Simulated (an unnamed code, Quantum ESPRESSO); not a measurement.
# hBN, 3×3 cell, one N vacancy: simulated STM images, part 4 of 5

Aim: filled- and empty-state images of hBN, 3×3 cell, one N vacancy in the Tersoff-Hamann picture.

Quantum ESPRESSO 7.5; plane-wave DFT, PBE, GBRV ultrasoft pseudopotentials; geometry and cross-check by the unnamed code with PAW datasets.

So far. Step 2 (Relaxation with the unnamed code): The relaxation lowers the energy by 11 meV an atom. Step 4 (Potential by pp.x): The vacuum is flat to 0.1 meV/Å, so its level is well defined. Inside the slab the curve depends on the local part of the pseudopotentials; only the vacuum level has a meaning of its own.

### Step 8. States from -0.4 to 0.4 eV

ildos2.in reads:

```
&inputpp
  prefix = 'nscf'
  outdir = './out'
  filplot = 'ildos2.dat'
  plot_num = 10
  emin = -1.0302
  emax = -0.2302
/
```

Started as:

```console
> OMP_NUM_THREADS=1 mpirun -n 4 pp.x -in ildos2.in > ildos2.out
```

Read from the output:

| Quantity | Value |
| --- | --- |
| corrugation, -0.4 to 0.4 eV, current set at 3.5 Å | 2.827 Å |
| decay constant κ of the states from -0.4 to 0.4 eV (the density falls as exp(−2κz)) | 1.055 Å⁻¹ |

Window -0.4 to 0.4 eV. The planar mean of the window's density by height over the top atom:

| height over the top atom (Å) | planar mean of the window's density (e/Å³) |
| --- | --- |
| 1.50 | 0.00307 |
| 1.70 | 0.00200 |
| 1.90 | 0.00130 |
| 2.10 | 8.4e-4 |
| 2.30 | 5.4e-4 |
| 2.50 | 3.5e-4 |
| 2.70 | 2.3e-4 |
| 2.90 | 1.5e-4 |
| 3.10 | 9.7e-5 |
| 3.30 | 6.3e-5 |
| 3.50 | 4.2e-5 |
| 3.70 | 2.7e-5 |
| 3.90 | 1.8e-5 |
| 4.10 | 1.2e-5 |
| 4.30 | 8.2e-6 |
| 4.50 | 5.5e-6 |
| 4.70 | 3.7e-6 |
| 4.90 | 2.5e-6 |

Tip height over the top atom over a1 and a2. Window -0.4 to 0.4 eV about the Fermi level; constant current, set by the mean density at 3.5 Å.

Values in Å, 12 rows by 16 columns, each cell a mean:
```
3.99 4.13 4.17 4.12 3.96 3.61 2.86 2.46 2.60 2.62 2.60 2.64 2.60 2.41 2.92 3.69
3.83 3.92 3.89 3.73 3.11 2.45 2.51 2.66 2.58 2.38 2.49 2.66 2.62 2.37 2.57 3.56
3.50 3.51 3.29 2.53 2.11 2.49 2.63 2.54 2.15 2.05 2.47 2.64 2.55 2.23 2.15 3.24
2.77 2.53 2.18 2.30 2.53 2.62 2.60 2.50 2.43 2.48 2.59 2.62 2.52 2.29 2.06 2.55
2.03 2.27 2.46 2.57 2.60 2.61 2.64 2.66 2.65 2.62 2.61 2.60 2.54 2.39 2.15 1.94
2.22 2.40 2.45 2.41 2.36 2.42 2.50 2.51 2.43 2.37 2.40 2.46 2.43 2.27 2.07 2.02
2.13 2.17 2.16 2.23 2.34 2.71 2.86 2.68 2.29 2.12 2.08 2.16 2.13 2.05 2.01 2.03
2.29 2.91 3.35 3.61 3.75 3.81 3.79 3.70 3.52 3.20 2.63 1.97 2.00 2.09 2.05 1.93
3.25 3.66 3.91 4.06 4.14 4.14 4.08 3.96 3.72 3.35 2.62 2.12 2.31 2.33 2.15 2.42
3.71 4.00 4.18 4.28 4.31 4.27 4.17 3.98 3.64 2.94 2.17 2.40 2.51 2.37 2.14 3.09
3.94 4.17 4.30 4.36 4.34 4.25 4.08 3.78 2.96 2.10 2.39 2.58 2.53 2.24 2.22 3.50
4.03 4.21 4.30 4.31 4.23 4.07 3.76 2.96 2.18 2.47 2.60 2.62 2.52 2.27 2.57 3.67
```
Columns: a1 from 0 to 0.972; rows upwards: a2 from 0 to 0.972.

### Step 9. The same in the unnamed code

A second code with its own PAW datasets, on the same atoms.

Level of this step: plane-wave DFT, PBE, unnamed-code PAW (unnamed code).

input.yaml reads:

```yaml
crystal:
  lattice:
    - [7.536, 0.0, 0.0]
    - [-3.768, 6.5263674429, 0.0]
    - [0.0, 0.0, 15.0]
  atoms:
    - { symbol: "N", position: [0.2234056958, 0.4407145989, 0.5], spin: 1.0 }
    - { symbol: "N", position: [0.2234056854, 0.7826911436, 0.5] }
    - { symbol: "N", position: [0.5506422198, 0.1099276901, 0.5] }
    - { symbol: "N", position: [0.5506422543, 0.4407145843, 0.5] }
    - { symbol: "N", position: [0.5555555695, 0.7777778015, 0.5] }
    - { symbol: "N", position: [0.8926187502, 0.1099276717, 0.5] }
    - { symbol: "N", position: [0.8888888941, 0.4444444673, 0.5] }
    - { symbol: "N", position: [0.8926187896, 0.7826911203, 0.5] }
    - { symbol: B, position: [0.1169161353, 0.2164171227, 0.5] }
    - { symbol: B, position: [0.1115480248, 0.5557740016, 0.5] }
    - { symbol: B, position: [0.1169162045, 0.9004990681, 0.5] }
    - { symbol: B, position: [0.4328343328, 0.2164171482, 0.5] }
    - { symbol: B, position: [0.4448108262, 0.556288295, 0.5] }
    - { symbol: B, position: [0.44481082, 0.8885224664, 0.5] }
    - { symbol: B, position: [0.7775592864, 0.2217852605, 0.5] }
    - { symbol: B, position: [0.7775593202, 0.5557739968, 0.5] }
    - { symbol: B, position: [0.777044969, 0.888522452, 0.5] }
magnetization:
  spin_polarized: true
kpoints:
  mp_grid: { grid: [7, 7, 1] }
hamiltonian:
  xc: pbe
scf:
  occupations: { method: fermi_dirac, width: 0.05 }
  convergence: { dr2_threshold: 1.0e-08 }
output:
  band_densities:
    - { e_range: [-1.0, 0.0] }
    - { e_range: [0.0, 1.0] }
    - { e_range: [-0.4, 0.4] }
  write_potential: true
  write_density: true
  volumetric_format: npy
```

Started as:

```console
> dft run input.yaml --threads 4 --pin off --max-ram 8192MiB --backend cpu --events-out ev --progress --plain --runs-dir out
```

Numbers of over 12 decimals in the logs are rounded to 6 here.

What it wrote:

```text
[...]
Crystal: 17 atoms, lattice volume = 737.741 Å³
Basis set: ecut = 420 eV, 14511 PW (Γ)
Bands: 51, of which v1, the nominal top of the filled ones, is band 34 counted from 1 (33 counted from 0)
Symmetry: 2 space group operations
[...]
k-points: 25 of 49 (time reversal used)
[...]
Starting moments: Σ|m| = 1 μB on 1 of 17 sites
[...]
SCF iter   1: F=—  HF=-4504.043456 eV  |F-HF|=—  |Δ(HF+E_count)|=         —  Δρ=3.93e-2 (↑3.48e-2 ↓3.93e-2)  dr2=4.22e1  dr2_m=4.21e-1  M=0.106 μB ∫|m|=0.254 μB  β_m=0.30  ethr=3.10e-3  ⟨swp⟩=10.1  Hψ=15313  notcnv=0  defer=96
[...]
SCF iter  18: F=-4490.055846 eV  HF=-4490.055846 eV  |F-HF|=2.39e-9  |Δ(HF+E_count)|=   1.33e-8  Δρ=2.29e-7 (↑1.73e-7 ↓2.29e-7)  dr2=6.22e-10  dr2_m=1.05e-10  M=0.981 μB ∫|m|=1.098 μB  ethr=1.40e-11  ⟨swp⟩=4.6  Hψ=6294  notcnv=0
SCF 1 converged in 18 iterations: F = -4490.055846 eV  dr2 = 6.22e-10
[...]
SCF converged after 18 iterations
Magnetization: 0.9815 μB (33.9907 up, 33.0093 down)
Absolute magnetization: 1.0997 μB (∫|ρ↑−ρ↓|, with the PAW one-centre terms)
[...]
Per-site moments (μB) at R_I (Å): [(-0.00419965, 0.596243), (-0.00419952, 0.596243), (-0.00419908, 0.596243), (-0.00419959, 0.596243), (-1.798498285771323e-5, 0.596277), (-0.0041997, 0.596243), (0.00413758, 0.599426), (-0.00419948, 0.596243), (0.045795, 0.604093), (0.00530289, 0.599427), (0.045794, 0.604093), (0.045794, 0.604093), (0.017247, 0.596243), (0.017247, 0.596243), (0.00530264, 0.599427), (0.00530258, 0.599426), (0.017247, 0.596243)]
Free energy (F): -4490.055846 eV
[...]
Internal energy: -4490.051678 eV  (E = F + TS)
E sigma→0 (E₀):  -4490.053762 eV
Entropy (-TS):   -0.004167 eV (-0.245 meV/atom)
Fermi energy:    -0.638556 eV
[...]
--- Band table (eV; the first three rows and the last of 50) ---
  k-point 0 ↑: bands = [... 30 lower, -5.8101, -5.0387, -3.8152, -0.7004, 0.7240, 0.7240, 0.9575, 0.9575, ... 13 higher]
  k-point 1 ↑: bands = [... 30 lower, -5.8001, -4.9585, -3.9235, -0.8081, 0.7648, 0.7995, 0.8585, 0.8977, ... 13 higher]
  k-point 2 ↑: bands = [... 30 lower, -5.3239, -4.8017, -4.2184, -0.9864, 0.3957, 0.7711, 1.0092, 1.1009, ... 13 higher]
  k-point 24 ↓: bands = [... 30 lower, -4.8933, -4.7110, -4.3825, -0.4183, 0.5464, 0.9357, 1.2488, 1.4315, ... 13 higher]
--- Band densities, each state counted as filled ---
  window                                       electrons  max residual (eV)  cut levels
  e_range: [-1, 0]                   1.000000 + 0.000000             1.6e-5           0
  e_range: [0, 1]                    0.612245 + 1.000000             1.8e-4           0
  e_range: [-0.4, 0.4]               0.755102 + 0.857143             1.1e-4           0
```

Wall time 73 s (4 threads); peak memory 2.6 GiB; 4.8 min of CPU time.

Read from the output:

| Quantity | Value |
| --- | --- |
| free energy | -4490.0558 eV |
| energy at zero smearing | -4490.0538 eV |
| smearing term TS | 0.004167 eV |
| Fermi energy | -0.6386 eV |
| gap by band count | 0.2477 eV |
| magnetization | 0.9815 μB |
| absolute magnetization | 1.100 μB |
| corrugation, -1 to 0 eV, current set at 3.5 Å | 2.794 Å |
| decay constant κ of the states from -1 to 0 eV (the density falls as exp(−2κz)) | 1.064 Å⁻¹ |
| apparent barrier height (κ/0.512)², -1 to 0 eV | 4.314 eV |
| corrugation, 0 to 1 eV, current set at 3.5 Å | 2.168 Å |
| decay constant κ of the states from 0 to 1 eV (the density falls as exp(−2κz)) | 0.9268 Å⁻¹ |
| apparent barrier height (κ/0.512)², 0 to 1 eV | 3.273 eV |
| corrugation, -0.4 to 0.4 eV, current set at 3.5 Å | 2.765 Å |

Tip height over the top atom over a1 and a2. Window -1 to 0 eV about the Fermi level; constant current, set by the mean density at 3.5 Å.

Values in Å, 12 rows by 16 columns, each cell a mean:
```
3.96 4.10 4.14 4.09 3.92 3.53 2.77 2.48 2.61 2.61 2.58 2.63 2.62 2.43 2.74 3.62
3.78 3.87 3.85 3.67 2.99 2.36 2.51 2.65 2.57 2.34 2.46 2.64 2.64 2.39 2.30 3.47
3.42 3.43 3.19 2.46 2.19 2.49 2.63 2.52 2.21 2.08 2.45 2.63 2.58 2.29 2.05 3.08
2.60 2.37 2.15 2.32 2.53 2.62 2.59 2.51 2.45 2.48 2.58 2.62 2.55 2.33 2.05 2.28
1.97 2.23 2.45 2.57 2.60 2.61 2.64 2.67 2.65 2.62 2.60 2.60 2.54 2.38 2.13 1.90
2.18 2.35 2.42 2.39 2.36 2.41 2.49 2.49 2.43 2.36 2.39 2.43 2.40 2.24 2.07 2.02
2.07 2.10 2.18 2.28 2.37 2.61 2.88 2.62 2.34 2.17 2.04 2.10 2.09 2.06 2.04 2.03
2.19 2.81 3.26 3.58 3.73 3.80 3.79 3.69 3.51 3.18 2.53 1.93 1.98 2.09 2.05 1.91
3.20 3.63 3.89 4.06 4.14 4.15 4.09 3.95 3.72 3.34 2.50 2.08 2.28 2.31 2.12 2.25
3.67 3.97 4.16 4.28 4.31 4.27 4.16 3.96 3.63 2.89 2.13 2.38 2.50 2.37 2.12 2.91
3.91 4.14 4.28 4.35 4.33 4.25 4.06 3.74 2.92 2.13 2.41 2.57 2.55 2.29 2.10 3.41
4.00 4.19 4.28 4.30 4.22 4.07 3.75 2.80 2.24 2.48 2.60 2.62 2.56 2.32 2.34 3.60
```
Columns: a1 from 0 to 0.963; rows upwards: a2 from 0 to 0.963.

Tip height over the top atom over a1 and a2. Window 0 to 1 eV about the Fermi level; constant current, set by the mean density at 3.5 Å.

Ten even steps from '_' (1.92 Å) to '@' (4.09 Å):
```
%%@@@@@@@@@@@@@@%%####**========================**####
%%%%@@@@@@@@%%%%####**==========================**####
%%%%%%@@%%%%%%####**==========--------==========**####
%%%%%%%%%%%%####**==========----::----==========**####
##%%%%%%####****++========--::....::--========++****##
##########****++========----..__..----========++****##
######******++==========--::....::--==========++******
********++++++++========----::----========++++++++****
******++++++++++========--------========++++++++++****
****++++++++++++======================++++++++++++****
++++++++++++++++====================++++++++++++++++++
++++++++++++++++==================++++++++++++++++++++
++++++++++++++====================++++++++++++++++++++
++++++++++++++++++==========++++++++++++++++++++++++++
++++++++++************************++++++++++++++++++++
++************##############************++++++++++++++
********########################********++++++++++++++
****######%%%%%%%%%%%%%%%%%%######******++++++++++++**
**####%%%%%%%%@@@@@@@@%%%%%%%%####******++++++++++****
####%%%%%%@@@@@@@@@@@@@@%%%%%%####****++++++++++++****
##%%%%@@@@@@@@@@@@@@@@@@@@%%%%##****++++++++++++++****
##%%%%@@@@@@@@@@@@@@@@@@%%%%####**++++++++++++++++**##
%%%%@@@@@@@@@@@@@@@@@@@@%%%%##****++++++++++++++****##
%%%%@@@@@@@@@@@@@@@@@@%%%%##****++++++++++++++++****##
%%@@@@@@@@@@@@@@@@@@@@%%####**++==++++++++++==++**####
%%@@@@@@@@@@@@@@@@@@%%####**++================++**####
%%@@@@@@@@@@@@@@@@%%####**======================**####
```
Columns: a1 from 0 to 0.963; rows upwards: a2 from 0 to 0.963.

(Part 4 of 5 ends here.)

[Logs are printed without paths, hosts, clocks, repeated set-up lines and the standing remarks that a program may print on its own settings, such as how far it seeks lower states.]

[Hosts, paths, dates, database ids (printed as entryN), source tags and the programs' standing remarks are cut or masked in the printed files.]

[Maps of the electrostatic potential energy from the unnamed code leave out the sawtooth potential of an applied field or a dipole correction, so their vacuum need not be flat; planar profiles and work functions include it.]
